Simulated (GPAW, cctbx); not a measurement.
## V3Au: the scripts behind a bonding study

Short scripts, each with its output. The structure was built from the Cu3Au structure type, with a starting volume within about 10 % of a database entry's, and then relaxed; it need not be the stable form.

## Step 1: Relax the structure

```text
cell
1.0
     3.811379151    0.000000000    0.000000000
     0.000000000    3.811379151    0.000000000
     0.000000000    0.000000000    3.811379151
Au V
1 3
Direct
0.000000000 0.000000000 0.000000000
0.000000000 0.500000000 0.500000000
0.500000000 0.000000000 0.500000000
0.500000000 0.500000000 0.000000000
```

```python
from ase.constraints import FixSymmetry
from ase.filters import FrechetCellFilter
from ase.io import read, write
from ase.optimize import BFGS
from ase.parallel import parprint
from gpaw import GPAW, PW, FermiDirac

atoms = read("start.vasp")
atoms.set_initial_magnetic_moments([0, 2, 2, 2])
atoms.set_constraint(FixSymmetry(atoms))
atoms.calc = GPAW(mode=PW(570), xc="PBE", kpts={"size": (5, 5, 5), "gamma": True},
                 occupations=FermiDirac(0.1), maxiter=120, symmetry={"tolerance": 1e-5}, txt="relax.txt")
BFGS(FrechetCellFilter(atoms), maxstep=0.15).run(fmax=0.03, steps=40)
parprint("cell  %.4f %.4f %.4f  %.2f %.2f %.2f" % tuple(atoms.cell.cellpar()))
parprint("volume %.3f A^3, largest force %.3f eV/A, largest stress %.2f GPa" % (atoms.get_volume(), abs(atoms.get_forces()).max(), 160.218 * abs(atoms.get_stress()).max()))
atoms.set_constraint()
write("relaxed.vasp", atoms, direct=True)
```

```console
$ OMP_NUM_THREADS=1 mpirun -n 4 gpaw python run.py > gpaw.log
```

```text
      Step        Energy          fmax
BFGS:    0      -28.483335        1.008522
BFGS:    1      -28.522829        0.802541
BFGS:    2      -28.593865        0.048909
BFGS:    3      -28.594188        0.002787
cell  3.8827 3.8827 3.8827  90.00 90.00 90.00
volume 58.534 A^3, largest force 0.000 eV/A, largest stress 0.03 GPa
```

Time: 82 s on 4 cores of Arm Neoverse N1 (shared host), peak memory 0.86 GiB.

## Step 2: Build the all-electron density and subtract free atoms

```text
cell
1.0
     3.882724930    0.000000000    0.000000000
     0.000000000    3.882724930    0.000000000
     0.000000000    0.000000000    3.882724930
Au V
1 3
Direct
0.000000000 0.000000000 0.000000000
0.000000000 0.500000000 0.500000000
0.500000000 0.000000000 0.500000000
0.500000000 0.500000000 0.000000000
```

```python
import numpy as np
from ase.io import read
from ase.units import Bohr
from gpaw import GPAW, PW, FermiDirac
from gpaw.calculator import GPAW as OldGPAW
from gpaw.mpi import serial_comm, world
from scipy.special import erfc
from scipy.spatial import cKDTree

atoms = read("cell.vasp")
atoms.set_initial_magnetic_moments([0, 2, 2, 2])
atoms.calc = GPAW(mode=PW(450), xc="PBE", kpts={"size": (6, 6, 6), "gamma": True},
                 occupations=FermiDirac(0.1), maxiter=120, symmetry={"tolerance": 1e-5}, txt="scf.txt")
atoms.get_potential_energy()
rho = atoms.calc.get_all_electron_density(gridrefinement=2)
moments = atoms.get_magnetic_moments() if atoms.calc.get_number_of_spins() == 2 else np.zeros(len(atoms))
total = atoms.get_magnetic_moment() if moments.any() else 0.0
if world.rank == 0:
    free = OldGPAW(mode=PW(450), xc="PBE", txt=None, communicator=serial_comm)
    neutral = atoms.copy()
    neutral.set_initial_magnetic_moments(None)
    free.initialize(neutral)
    free.set_positions(neutral)
    drho = rho - free.get_all_electron_density(gridrefinement=2)
    # GPAW starts from confined atoms: exchange their smooth part for that of the datasets' free atoms
    h = np.stack(np.meshgrid(*[np.fft.fftfreq(n, 1 / n) for n in drho.shape], indexing="ij"), -1)
    gabs = np.linalg.norm(h @ atoms.cell.reciprocal(), axis=-1)
    tails = np.fft.fftn(free.get_pseudo_density(gridrefinement=2))
    g, form, v0 = np.linspace(0, gabs.max(), 1500), {}, 0
    for e in set(atoms.symbols):
        idx = atoms.symbols.search(e)
        d = free.setups[idx[0]].data
        r, w = d.rgd.r_g * Bohr, d.rgd.r_g**2 * d.rgd.dr_g
        j0 = np.sinc(2 * g[:, None] * r)
        smooth = sum(f * p**2 for f, p in zip(d.f_j, d.phit_jg)) + np.sqrt(4 * np.pi) * d.nct_g
        full = sum(f * p**2 for f, p in zip(d.f_j, d.phi_jg)) + np.sqrt(4 * np.pi) * d.nc_g
        phase = sum(np.exp(-2j * np.pi * h @ s) for s in atoms.get_scaled_positions()[idx])
        tails -= np.interp(gabs, g, j0 @ (smooth * w)) * phase * drho.size / atoms.get_volume()
        form[e] = j0 @ (full * w)
        v0 += 2 * np.pi / 3 * 14.3996 * (full * w * r**2).sum() * len(idx)  # V A^3
    tails *= 0.5 * erfc((gabs - 1.8) / 0.25)  # the tails differ at long wavelengths alone
    drho += np.fft.ifftn(tails).real  # crystal minus superposed spherical free atoms
    np.save("drho.npy", drho)
    dv = atoms.get_volume() / drho.size
    print("grid", drho.shape, " electrons %.3f" % (rho.sum() * dv), " moved by bonding %.3f e" % (abs(drho).sum() * dv / 2))
    pts = np.indices(drho.shape).reshape(3, -1).T / drho.shape @ atoms.cell
    shifts = (np.indices((3, 3, 3)).reshape(3, -1).T - 1) @ atoms.cell
    images = (atoms.positions[None] + shifts[:, None]).reshape(-1, 3)
    dist, idx = cKDTree(images).query(pts, k=4)
    out = drho.ravel()[dist[:, 0] > 0.5]
    print("deformation density beyond 0.5 A of the nuclei: max %.3f, min %.3f e/A^3" % (out.max(), out.min()))
    tie = dist < dist[:, :1] + 1e-4
    q = -np.bincount((idx % len(atoms))[tie], (drho.ravel()[:, None] / tie.sum(1, keepdims=True) * tie)[tie], len(atoms)) * dv
    print("atom        x       y       z   Voronoi charge  moment")
    for a, s, c, m in zip(atoms, atoms.get_scaled_positions(), q, moments):
        print("%-2s%-3d %7.4f %7.4f %7.4f %10.3f %10.2f" % (a.symbol, a.index + 1, *s, c, m))
    np.savez("free.npz", g=g, **form)
    print("mean inner potential of superposed free atoms %.3f V" % (v0 / atoms.get_volume()))
    print("total magnetic moment %.3f muB" % total)
```

```console
$ OMP_NUM_THREADS=1 mpirun -n 4 gpaw python run.py > gpaw.log
```

```text
grid (40, 40, 40)  electrons 148.000  moved by bonding 1.103 e
deformation density beyond 0.5 A of the nuclei: max 0.123, min -0.265 e/A^3
atom        x       y       z   Voronoi charge  moment
Au1    0.0000  0.0000  0.0000      0.269      -0.00
V 2    0.0000  0.5000  0.5000     -0.090      -0.00
V 3    0.5000  0.0000  0.5000     -0.090      -0.00
V 4    0.5000  0.5000  0.0000     -0.090      -0.00
mean inner potential of superposed free atoms 28.034 V
total magnetic moment -0.001 muB
```

Time: 33 s.

## Step 3: Fourier-transform the difference

```python
from cctbx import adptbx, crystal, miller, xray
from cctbx.eltbx import tiny_pse
import numpy as np

cs = crystal.symmetry(unit_cell=(3.8827, 3.8827, 3.8827, 90, 90, 90), space_group_symbol='Hall: -P 4 2 3')  # Pm-3m
atoms = [  # label, site, U (iso, or U11 U22 U33 U12 U13 U23 in A^2), occupancy
    ("Au1", (0, 0, 0), 0.0000, 1),
    ("V1", (0, 0.5, 0.5), 0.0000, 1),
]
xs = xray.structure(crystal_symmetry=cs)
for label, site, u, occ in atoms:
    u = adptbx.u_cif_as_u_star(cs.unit_cell(), u) if isinstance(u, tuple) else u
    xs.add_scatterer(xray.scatterer(label, site=site, u=u, occupancy=occ))
xs.scattering_type_registry(table="wk1995")
drho = np.load("drho.npy")
T = np.array([[1, 0, 0], [0, 1, 0], [0, 0, 1]])  # conventional axes in terms of the primitive ones
dF = np.fft.ifftn(drho) * 58.53423  # electrons a conventional cell, indexed by primitive hkl
ms = miller.build_set(cs, anomalous_flag=False, d_min=0.9).sort("resolution")
iam = ms.structure_factors_from_scatterers(xs, algorithm="direct").f_calc()
p1 = xs.expand_to_p1()
z = np.array([tiny_pse.table(sc.scattering_type).atomic_number() for sc in p1.scatterers()])
x = np.array(p1.sites_frac())
free = np.load("free.npz")
print("static structure factors of the conventional cell: F in electrons, V (Mott-Bethe) in volts")
print("   h  k  l      d  |F| table  |F| free   |F| DFT   change   |V| free  |V| DFT  change %")
for h, d, table in list(zip(ms.indices(), ms.d_spacings().data(), iam.data()))[:16]:
    df = dF[tuple(np.rint(np.linalg.solve(T, h)).astype(int))]
    phase = np.exp(2j * np.pi * x @ h)
    f = sum(np.interp(1 / d, free["g"], free[sc.scattering_type]) * p for sc, p in zip(p1.scatterers(), phase))
    fz = (z * phase).sum()
    c = 14.3996 * d * d / (np.pi * cs.unit_cell().volume())
    v0, v1 = abs(fz - f) * c, abs(fz - f - df) * c
    print("%4d%3d%3d %7.4f %9.3f %9.3f %9.3f %8.3f %9.3f %8.3f %8s" % (h + (d, abs(table), abs(f), abs(f + df), abs(f + df) - abs(f), v0, v1, "%.1f" % (100 * (v1 / v0 - 1)) if v0 > 0.02 else "-")))
```

```console
$ python run.py
```

```text
static structure factors of the conventional cell: F in electrons, V (Mott-Bethe) in volts
   h  k  l      d  |F| table  |F| free   |F| DFT   change   |V| free  |V| DFT  change %
   0  1  0  3.8827    53.653    53.583    53.225   -0.358     2.853    3.275     14.8
   0  1  1  2.7455    51.157    51.173    51.000   -0.173     2.849    2.951      3.6
   1  1  1  2.2417   114.227   113.974   113.446   -0.528    13.389   13.597      1.6
   0  2  0  1.9413   108.349   108.124   107.540   -0.584    11.769   11.941      1.5
   0  2  1  1.7364    45.952    45.927    45.893   -0.034     2.378    2.386      0.3
   1  2  1  1.5851    44.691    44.647    44.565   -0.082     2.234    2.250      0.7
   0  2  2  1.3727    91.981    91.917    91.932    0.014     8.276    8.274     -0.0
   1  2  2  1.2942    41.623    41.581    41.602    0.022     1.891    1.889     -0.1
   0  3  0  1.2942    41.623    41.581    41.602    0.021     1.891    1.889     -0.1
   0  3  1  1.2278    40.768    40.735    40.865    0.130     1.802    1.787     -0.9
   1  3  1  1.1707    83.826    83.866    83.847   -0.019     6.883    6.885      0.0
   2  2  2  1.1208    81.597    81.664    81.793    0.129     6.526    6.513     -0.2
   0  3  2  1.0769    38.546    38.534    38.618    0.084     1.586    1.578     -0.5
   1  3  2  1.0377    37.896    37.886    37.994    0.108     1.527    1.518     -0.6
   0  4  0  0.9707    74.402    74.515    74.376   -0.138     5.422    5.432      0.2
   2  3  2  0.9417    36.143    36.127    36.179    0.053     1.380    1.376     -0.3
```

Time: 0.47 s on 1 core of Arm Neoverse N1 (shared host), peak memory 0.08 GiB.

[Outputs are excerpts: Python notices, other lines and further rows are left out; steps that failed or that the build refused (PBEsol, TPSS) are not shown.]

[Logs are printed without paths, hosts, clocks, repeated set-up lines and the standing remarks that a program may print on its own settings, such as how far it seeks lower states.]
